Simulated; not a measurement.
# Simulated STM of Mg(0001)-(√3×√3)R30°-H, top site

What would an STM show on Mg(0001)-(√3×√3)R30°-H, top site at several biases?

Program: an electronic-structure code. Level of theory: plane-wave DFT, PBEsol, built-in PAW, in the first sound run; inputs show where later runs differ. Results are calculated unless marked as measured.

Report form: the programs' logs are mostly left out.

## 1. The structure

The cell holds 13 atoms: 12 Mg and 1 H. Its edges and angles: a = 5.560 Å, b = 5.560 Å, c = 26.574 Å, α = 90.0°, β = 90.0°, γ = 60.0°. Vacuum lies along c.

## 2. Relaxation

The structure is relaxed first, because levels and dipoles at a surface follow the positions of the outer atoms.

Contents of input.yaml:

```yaml
crystal:
  lattice:
    - [5.5598830923, 0.0, 0.0]
    - [2.7799415461, 4.815, 0.0]
    - [0.0, 0.0, 26.5736227127]
  atoms:
    - { symbol: Mg, position: [0.0, 0.33333333, 0.3198660601] }
    - { symbol: Mg, position: [0.33333333, 0.66666667, 0.3198660601] }
    - { symbol: Mg, position: [0.66666667, 0.0, 0.3198660601] }
    - { symbol: Mg, position: [0.0, 0.0, 0.4179527993] }
    - { symbol: Mg, position: [0.33333333, 0.33333333, 0.4179527993] }
    - { symbol: Mg, position: [0.66666667, 0.66666667, 0.4179527993] }
    - { symbol: Mg, position: [0.0, 0.33333333, 0.5160395385] }
    - { symbol: Mg, position: [0.33333333, 0.66666667, 0.5160395385] }
    - { symbol: Mg, position: [0.66666667, 0.0, 0.5160395385] }
    - { symbol: Mg, position: [0.0, 0.0, 0.6141262776] }
    - { symbol: Mg, position: [0.33333333, 0.33333333, 0.6141262776] }
    - { symbol: Mg, position: [0.66666667, 0.66666667, 0.6141262776] }
    - { symbol: H, position: [0.0, 0.0, 0.6801339399] }
kpoints:
  mp_grid: { grid: [6, 6, 1] }
hamiltonian:
  xc: pbesol
scf:
  occupations: { method: fermi_dirac, width: 0.1 }
  convergence: { dr2_threshold: 1.0e-08 }
efield:
  axis: 3
  dipole_correction: true
  ramp_position: 0.97
  ramp_width: 0.06
relax:
  f_tol: 0.015
  max_steps: 90
  constraints: [{ sites: [0, 1, 2, 3, 4, 5] }]
output:
  write_potential: true
  write_density: true
  volumetric_format: npy
```

Started as:

```
$ dft run input.yaml --threads 4 --pin off --max-ram 6144MiB --backend cpu --events-out ev --progress --plain --runs-dir out
```

Wall time 17 s (4 threads of Intel Xeon Platinum 8375C at 2.90GHz (Ice Lake), shared host); peak memory 1.4 GiB.

Relaxation path:

| step | energy less that of the first step (eV) | largest force component (eV/Å) |
| --- | --- | --- |
| 1 | 0.0000 | 0.2043 |
| 2 | -0.0104 | 0.0233 |
| 3 | -0.0112 | 0.0059 |

The run keeps the 6 symmetry operations that it works with, so distortions that break them were not tested.

The atoms that moved most (Å):

| atom | dx | dy | dz | length |
| --- | --- | --- | --- | --- |
| Mg11 | 0.000 | 0.000 | -0.106 | 0.106 |
| Mg12 | 0.000 | 0.000 | -0.106 | 0.106 |
| Mg10 | 0.000 | 0.000 | -0.081 | 0.081 |
| H13 | 0.000 | 0.000 | -0.059 | 0.059 |
| Mg8 | -0.006 | 0.010 | -0.042 | 0.044 |
| Mg7 | -0.006 | -0.010 | -0.042 | 0.044 |
| Mg9 | 0.011 | 0.000 | -0.042 | 0.044 |

Numbers from this step:

* energy at zero smearing: -22957.3601 eV
* work function, upper face: 4.757 eV
* work function, lower face: 3.741 eV
* dipole along the normal: -0.1503 e·Å
* step between the vacuum levels: 1.016 eV

The relaxation took 3 steps and lowered the energy by 0.011 eV; the largest force on the free atoms ends at 0.0059 eV/Å.

The work function of the upper face is 4.76 eV.

## 3. Band densities for the images

This step: plane-wave DFT, PBEsol, built-in PAW; Tersoff-Hamann images.

In the Tersoff-Hamann model the current follows the density of the states between the Fermi level and the bias, at the tip's place. That density is a faint tail, so the mesh is dense, empty bands are added and converged tightly, and narrow windows give the spectrum.

Contents of input.yaml:

```yaml
crystal:
  lattice:
    - [5.5598830923, 0.0, 0.0]
    - [2.7799415461, 4.815, 0.0]
    - [0.0, 0.0, 26.5736227127]
  atoms:
    - { symbol: Mg, position: [0.0, 0.33333333, 0.3198660601] }
    - { symbol: Mg, position: [0.33333333, 0.66666667, 0.3198660601] }
    - { symbol: Mg, position: [0.66666667, 0.0, 0.3198660601] }
    - { symbol: Mg, position: [0.0, 0.0, 0.4179527993] }
    - { symbol: Mg, position: [0.3333333333, 0.3333333333, 0.4179527993] }
    - { symbol: Mg, position: [0.6666666667, 0.6666666667, 0.4179527993] }
    - { symbol: Mg, position: [0.0, 0.3313403374, 0.5144498294] }
    - { symbol: Mg, position: [0.3313403374, 0.6686596626, 0.5144498294] }
    - { symbol: Mg, position: [0.6686596626, 0.0, 0.5144498294] }
    - { symbol: Mg, position: [0.0, 0.0, 0.6110700944] }
    - { symbol: Mg, position: [0.3333333333, 0.3333333333, 0.610132941] }
    - { symbol: Mg, position: [0.6666666667, 0.6666666667, 0.610132941] }
    - { symbol: H, position: [0.0, 0.0, 0.6779233249] }
kpoints:
  mp_grid: { grid: [12, 12, 1] }
hamiltonian:
  xc: pbesol
scf:
  occupations: { method: fermi_dirac, width: 0.05 }
  convergence: { dr2_threshold: 1.0e-09 }
  n_extra_bands: 26
efield:
  axis: 3
  dipole_correction: true
  ramp_position: 0.97
  ramp_width: 0.06
output:
  band_densities:
    - { e_range: [-0.1, 0] }
    - { e_range: [-0.5, 0] }
    - { e_range: [-1.0, 0] }
    - { e_range: [0, 0.1] }
    - { e_range: [0, 0.5] }
    - { e_range: [0, 1.0] }
    - { e_range: [-2.0, -1.8] }
    - { e_range: [-1.8, -1.6] }
    - { e_range: [-1.6, -1.4] }
    - { e_range: [-1.4, -1.2] }
    - { e_range: [-1.2, -1.0] }
    - { e_range: [-1.0, -0.8] }
    - { e_range: [-0.8, -0.6] }
    - { e_range: [-0.6, -0.4] }
    - { e_range: [-0.4, -0.2] }
    - { e_range: [-0.2, 0.0] }
    - { e_range: [0.0, 0.2] }
    - { e_range: [0.2, 0.4] }
    - { e_range: [0.4, 0.6] }
    - { e_range: [0.6, 0.8] }
    - { e_range: [0.8, 1.0] }
    - { e_range: [1.0, 1.2] }
    - { e_range: [1.2, 1.4] }
    - { e_range: [1.4, 1.6] }
    - { e_range: [1.6, 1.8] }
    - { e_range: [1.8, 2.0] }
  band_residual_tolerance: 0.0001
  dos: { projected: true, e_range: [-5, 4] }
  write_potential: true
  write_density: true
  volumetric_format: npy
basis:
  ecutwfc: "600 eV"
```

It took 46 s on 4 threads; peak memory 3.5 GiB; 3 min of CPU time.

This step gave:

```yaml
energy_at_zero_smearing: -22957.3253 eV
work_function_upper_face: 4.751 eV
work_function_lower_face: 3.730 eV
dipole_along_the_normal: -0.1511 e·Å
decay_constant_at_minus_0p1_v: 1.252 Å⁻¹
decay_constant_at_minus_0p5_v: 1.294 Å⁻¹
decay_constant_at_minus_1_v: 1.308 Å⁻¹
decay_constant_at_plus_0p1_v: 1.260 Å⁻¹
decay_constant_at_plus_0p5_v: 1.249 Å⁻¹
decay_constant_at_plus_1_v: 1.192 Å⁻¹
step_between_the_vacuum_levels: 1.021 eV
```

Tip height over the top atom over a1 and a2. Constant current at the density 1.519e-05 e/Å^3, sample bias +0.5 V.

Ten even steps from '_' (2.24 Å) to '@' (2.94 Å):
```
@@@@@@%%##**==--..____________..::==**##%%@@@@
@@@@@@%%%%**++--::______________..--++**%%%%@@
%%@@@@%%%%**++==::..____________..::--++**%%%%
%%%%%%%%##**++==::..______________..::==++**##
**########**++--::..________________..::==++**
++++******++==--::..__________________..::--==
--==========--::....____________________..::--
..::--------::::..__________________________..
__......::......______________________________
________....__________________________________
______________________________________________
______________________________________________
______________________________________________
________________________________..........____
..__________________________....::::::::::....
::..________________________..::----====----::
==--::..__________________....::--==++++++++==
++==--::..________________..::--==++**********
##**++==::..______________..::--==**####%%%%##
%%##**++==::..______________..--==**##%%%%%%%%
@@%%%%**++--::..____________..::==**##%%@@@@@@
@@@@%%##**++--..____________..::==++##%%@@@@@@
@@@@@@%%##++==::..____________..--++**%%%%@@@@
```
Columns: a1 from 0 to 0.978; rows upwards: a2 from 0 to 0.978.

Tip height over the top atom over a1 and a2. Constant current at the density 3.910e-05 e/Å^3, sample bias +1 V.

Values in Å, 12 rows by 16 columns, each cell a mean:
```
2.86 2.84 2.78 2.69 2.57 2.44 2.37 2.33 2.32 2.33 2.36 2.44 2.56 2.68 2.79 2.84
2.79 2.80 2.77 2.70 2.60 2.48 2.40 2.35 2.34 2.34 2.34 2.37 2.45 2.56 2.67 2.75
2.65 2.68 2.68 2.64 2.57 2.48 2.40 2.36 2.35 2.35 2.35 2.35 2.37 2.43 2.52 2.59
2.48 2.52 2.54 2.53 2.49 2.43 2.38 2.35 2.35 2.36 2.36 2.36 2.35 2.36 2.39 2.44
2.36 2.39 2.41 2.41 2.40 2.37 2.34 2.33 2.34 2.35 2.36 2.36 2.35 2.34 2.34 2.35
2.33 2.34 2.35 2.36 2.36 2.34 2.33 2.32 2.32 2.34 2.35 2.35 2.35 2.34 2.33 2.32
2.32 2.33 2.34 2.35 2.36 2.35 2.34 2.33 2.33 2.33 2.35 2.36 2.36 2.36 2.34 2.33
2.36 2.34 2.34 2.35 2.36 2.36 2.36 2.35 2.34 2.35 2.38 2.41 2.44 2.44 2.42 2.39
2.49 2.43 2.38 2.36 2.36 2.36 2.36 2.35 2.35 2.38 2.42 2.49 2.55 2.58 2.57 2.54
2.66 2.59 2.49 2.41 2.36 2.35 2.35 2.35 2.35 2.38 2.45 2.55 2.64 2.70 2.72 2.70
2.80 2.74 2.63 2.52 2.42 2.36 2.34 2.33 2.33 2.36 2.44 2.55 2.67 2.76 2.81 2.82
2.86 2.83 2.75 2.64 2.51 2.40 2.34 2.32 2.32 2.34 2.39 2.50 2.63 2.74 2.83 2.86
```
Columns: a1 from 0 to 0.978; rows upwards: a2 from 0 to 0.978.

Tip height over the top atom over a1 and a2. Constant current at the density 1.057e-06 e/Å^3, sample bias +1 V.

Values in Å, 12 rows by 16 columns, each cell a mean:
```
4.21 4.20 4.17 4.12 4.06 4.00 3.95 3.92 3.91 3.92 3.94 3.99 4.06 4.12 4.17 4.20
4.17 4.17 4.16 4.12 4.07 4.02 3.97 3.93 3.91 3.91 3.92 3.95 4.00 4.05 4.11 4.15
4.10 4.11 4.11 4.09 4.06 4.01 3.97 3.93 3.92 3.91 3.91 3.92 3.95 3.98 4.03 4.07
4.01 4.03 4.05 4.04 4.02 3.99 3.96 3.93 3.91 3.91 3.90 3.91 3.92 3.93 3.96 3.99
3.95 3.96 3.97 3.98 3.97 3.95 3.94 3.92 3.91 3.91 3.91 3.91 3.91 3.91 3.92 3.93
3.91 3.92 3.93 3.93 3.93 3.92 3.92 3.91 3.91 3.91 3.91 3.91 3.91 3.91 3.91 3.91
3.91 3.91 3.91 3.91 3.91 3.91 3.91 3.91 3.91 3.92 3.93 3.94 3.94 3.94 3.93 3.92
3.95 3.93 3.92 3.91 3.91 3.90 3.90 3.91 3.92 3.94 3.96 3.98 3.99 3.99 3.98 3.97
4.02 3.99 3.95 3.93 3.91 3.91 3.91 3.91 3.93 3.95 3.99 4.02 4.05 4.06 4.06 4.04
4.10 4.07 4.02 3.97 3.94 3.91 3.91 3.91 3.92 3.96 4.00 4.05 4.09 4.12 4.13 4.12
4.17 4.14 4.09 4.03 3.98 3.94 3.91 3.91 3.92 3.95 3.99 4.05 4.11 4.15 4.18 4.18
4.21 4.19 4.15 4.09 4.03 3.97 3.93 3.91 3.91 3.93 3.97 4.03 4.09 4.15 4.19 4.21
```
Columns: a1 from 0 to 0.978; rows upwards: a2 from 0 to 0.978.

Tip height over the top atom over a1 and a2. Constant current at the density 2.244e-07 e/Å^3, sample bias -0.5 V.

Values in Å, 12 rows by 16 columns, each cell a mean:
```
4.25 4.24 4.21 4.15 4.08 4.00 3.93 3.88 3.87 3.88 3.93 4.00 4.08 4.15 4.21 4.24
4.21 4.21 4.20 4.16 4.10 4.03 3.96 3.90 3.87 3.86 3.88 3.94 4.00 4.07 4.14 4.18
4.13 4.15 4.15 4.12 4.08 4.02 3.97 3.91 3.87 3.85 3.86 3.88 3.93 3.98 4.05 4.10
4.02 4.05 4.06 4.06 4.03 3.99 3.95 3.90 3.87 3.85 3.85 3.85 3.87 3.90 3.95 3.99
3.93 3.95 3.97 3.97 3.96 3.94 3.92 3.89 3.87 3.85 3.85 3.85 3.85 3.86 3.88 3.91
3.87 3.88 3.90 3.90 3.90 3.89 3.88 3.87 3.86 3.86 3.87 3.87 3.87 3.87 3.87 3.87
3.88 3.87 3.86 3.86 3.86 3.86 3.86 3.86 3.87 3.88 3.90 3.91 3.92 3.91 3.90 3.89
3.94 3.91 3.88 3.86 3.85 3.85 3.85 3.86 3.88 3.91 3.94 3.97 3.99 4.00 3.98 3.96
4.03 3.99 3.94 3.90 3.87 3.85 3.85 3.86 3.89 3.94 3.99 4.03 4.07 4.09 4.08 4.06
4.14 4.09 4.03 3.97 3.91 3.87 3.86 3.86 3.89 3.95 4.00 4.07 4.12 4.16 4.17 4.16
4.21 4.18 4.12 4.05 3.98 3.91 3.87 3.86 3.88 3.93 4.00 4.07 4.14 4.19 4.22 4.23
4.25 4.23 4.18 4.12 4.04 3.96 3.91 3.87 3.87 3.90 3.96 4.04 4.12 4.18 4.23 4.25
```
Columns: a1 from 0 to 0.978; rows upwards: a2 from 0 to 0.978.

Density over a1 and a2. Constant height 4 Å over the top atom, sample bias -0.5 V.

Ten even steps from '0' (1.53 × 1e-7 e/Å³) to '9' (4.60 × 1e-7 e/Å³):
```
99976532100000012356799
99987542110000011245789
88877543210000001234577
77776543210000000123456
56665543210000000012345
44554432210000000001223
23333332110000000000112
12222222110000000000011
11111111100000000000000
00011111000000000000000
00000000000000000000000
00000000000000000000000
00000000000000000000000
00000000000000011111110
11000000000000111222211
21100000000001122233322
32210000000001123344443
44321000000001123455555
65432100000001123456776
76543210000001123567787
88754321000000123567899
99865421100000123467899
99876432100000112457899
```
Columns: a1 from 0 to 0.978; rows upwards: a2 from 0 to 0.978.

Table of local density of states 4 A over the top atom by energy, zero at the Fermi level; values in e/(Å³ eV):

| energy (eV) | mean over the cell | over H (atom 13) | over Mg (atom 10) |
| --- | --- | --- | --- |
| -1.90 | 3.1e-7 | 8.6e-7 | 8.6e-7 |
| -1.70 | 5.4e-7 | 1.2e-6 | 1.2e-6 |
| -1.50 | 7.5e-7 | 2.0e-6 | 2.0e-6 |
| -1.30 | 3.2e-7 | 7.1e-7 | 7.1e-7 |
| -1.10 | 6.4e-7 | 1.7e-6 | 1.7e-6 |
| -0.90 | 7.6e-7 | 1.9e-6 | 1.9e-6 |
| -0.70 | 1.7e-7 | 2.4e-7 | 2.4e-7 |
| -0.50 | 3.1e-7 | 6.7e-7 | 6.7e-7 |
| -0.30 | 5.1e-7 | 1.1e-6 | 1.1e-6 |
| -0.10 | 3.9e-7 | 5.2e-7 | 5.2e-7 |
| -0.05 | 2.5e-7 | 1.7e-7 | 1.7e-7 |
| 0.05 | 2.1e-6 | 4.4e-6 | 4.4e-6 |
| 0.10 | 1.4e-6 | 3.0e-6 | 3.0e-6 |
| 0.30 | 2.2e-7 | 4.4e-7 | 4.4e-7 |
| 0.50 | 7.8e-7 | 1.8e-6 | 1.8e-6 |
| 0.70 | 1.4e-6 | 1.7e-6 | 1.7e-6 |
| 0.90 | 1.6e-6 | 2.4e-6 | 2.4e-6 |
| 1.10 | 1.3e-6 | 1.9e-6 | 1.9e-6 |
| 1.30 | 2.3e-6 | 3.3e-6 | 3.3e-6 |
| 1.50 | 2.8e-6 | 4.2e-6 | 4.2e-6 |
| 1.70 | 9.4e-6 | 9.8e-6 | 9.8e-6 |
| 1.90 | 5.5e-6 | 3.6e-6 | 3.6e-6 |

States from 0 to 1 eV. Table of planar mean of the window's density by height over the top atom:

| height over the top atom (Å) | planar mean of the window's density (e/Å³) |
| --- | --- |
| 1.50 | 4.4e-4 |
| 1.75 | 2.4e-4 |
| 2.00 | 1.3e-4 |
| 2.25 | 7.2e-5 |
| 2.50 | 3.9e-5 |
| 2.75 | 2.1e-5 |
| 3.00 | 1.2e-5 |
| 3.25 | 6.4e-6 |
| 3.50 | 3.5e-6 |
| 3.75 | 1.9e-6 |
| 4.00 | 1.1e-6 |
| 4.25 | 5.8e-7 |
| 4.50 | 3.2e-7 |
| 4.75 | 1.8e-7 |
| 5.00 | 9.9e-8 |
| 5.25 | 5.5e-8 |
| 5.50 | 3.1e-8 |
| 5.75 | 1.7e-8 |
| 6.00 | 9.3e-9 |
| 6.25 | 5.0e-9 |
| 6.50 | 2.7e-9 |
| 6.75 | 1.4e-9 |
| 7.00 | 8.2e-10 |

Projected DOS per atom over height of the atomic layer and energy from the Fermi level. Layers: Mg3 Mg3 Mg3 Mg3 H from below.

Ten even steps from '0' (0.024 states/eV) to '9' (0.662 states/eV), each cell a mean:
```
00000
00000
00000
10000
10110
10110
11111
22111
20111
21123
11222
22223
33336
32236
44347
44338
44339
44444
32331
43341
33340
23220
```
Columns: height of the atomic layer (Å) from 8.5 to 18.0 (not evenly spaced); rows upwards: energy from the Fermi level (eV) from -4.97 to 3.92.

Band density in the ca plane at fractional y = 0.000, with atoms of Mg and H within 0.2 Å of it.

Ten steps, logarithmic in the rise over the least value, from '0' (0.00 × 1e-3 Å⁻³) to '9' (3.34 × 1e-3 Å⁻³), each cell a mean:
```
24565664666654200124445789742100000000000000
24566555666654211233455666531000000000000000
24667766666543222245566554321000000000000000
25677776655445333345666554311000000000000000
25677776654367544345677654311000000000000000
35677776643356554346777654321000000000000000
34567776543356665336787764321000000000000000
44566766533567765335787765321000000000000000
43456665433567765235777764321000000000000000
33456665444566664235677654311000000000000000
33456665544556654235666654211000000000000000
23566665555555543235566554321000000000000000
24566555566554432234455555431000000000000000
24565555666654311223345677642100000000000000
24555774666654200126545799742100000000000000
```
Columns run along c (16.0 Å, from fractional 0.34 to 0.95 of the cell), rows up along a (5.6 Å). Atoms in or near the plane, at fractional coordinates: Mg at (0.42, 0.00), Mg at (0.51, 0.67), Mg at (0.61, 0.00), H at (0.68, 0.00).

Band density in the ca plane at fractional y = 0.000, with atoms of Mg and H within 0.2 Å of it.

Ten steps, logarithmic in the rise over the least value, from '0' (0.00 × 1e-2 Å⁻³) to '9' (6.93 × 1e-2 Å⁻³), each cell a mean:
```
55665554566666554444435789742100000000000000
55665545566666555544434566532000000000000000
55666655566655555555544444321000000000000000
45566666555444445566654432210000000000000000
35566666555456445566665432100000000000000000
34566666555455455566665432100000000000000000
44556665555444555566665532100000000000000000
44555555545555555556665532100000000000000000
44455555444555555556665432100000000000000000
44455555445555554455555432100000000000000000
44555555555555544455554332110000000000000000
55556555555565544455544333211000000000000000
55565555556666554444444455431000000000000000
55665444566666554443334677642100000000000000
55665664566666554445535799752100000000000000
```
Columns run along c (16.0 Å, from fractional 0.34 to 0.95 of the cell), rows up along a (5.6 Å). Atoms in or near the plane, at fractional coordinates: Mg at (0.42, 0.00), Mg at (0.51, 0.67), Mg at (0.61, 0.00), H at (0.68, 0.00).

Band density in the ca plane at fractional y = 0.000, with atoms of Mg and H within 0.2 Å of it.

Ten steps, logarithmic in the rise over the least value, from '0' (0.00 Å⁻³) to '9' (0.14 Å⁻³), each cell a mean:
```
66654554566666555545535789742100000000000000
66665445666665556654434566532000000000000000
55666656666555556666554444321000000000000000
45566666665544456666654432210000000000000000
35566666655456456666665432100000000000000000
35566666555455456666665432100000000000000000
45556666555544555666665432100000000000000000
55556665555555555566665432100000000000000000
55555555555555555556665432100000000000000000
55555555555555555555655432100000000000000000
55555555555555555555554332110000000000000000
55555555555555555555544433211000000000000000
55555555566665555555444455431000000000000000
66655444566665555554434677642100000000000000
66654664566666555545635799752100000000000000
```
Columns run along c (16.0 Å, from fractional 0.34 to 0.95 of the cell), rows up along a (5.6 Å). Atoms in or near the plane, at fractional coordinates: Mg at (0.42, 0.00), Mg at (0.51, 0.67), Mg at (0.61, 0.00), H at (0.68, 0.00).

By hand: a state at energy E under a flat barrier decays with κ = 0.512 √(barrier in eV) Å⁻¹. For the window at +0.1 V the mean barrier is 4.75 − (+0.05) = 4.70 eV, so κ = 1.11 Å⁻¹ for states at the zone centre; the fit gives 1.26 Å⁻¹. It is larger, as for states with momentum along the surface, which decay faster.

Over the biases and setpoints the corrugation runs from 0.15 to 0.70 Å.

(Part 1 of 2 ends here.)

[Logs are printed without paths, hosts, clocks, repeated set-up lines and the standing remarks that a program may print on its own settings, such as how far it seeks lower states.]

[Hosts, paths, dates, database ids (printed as entryN), source tags and the programs' standing remarks are cut or masked in the printed files.]
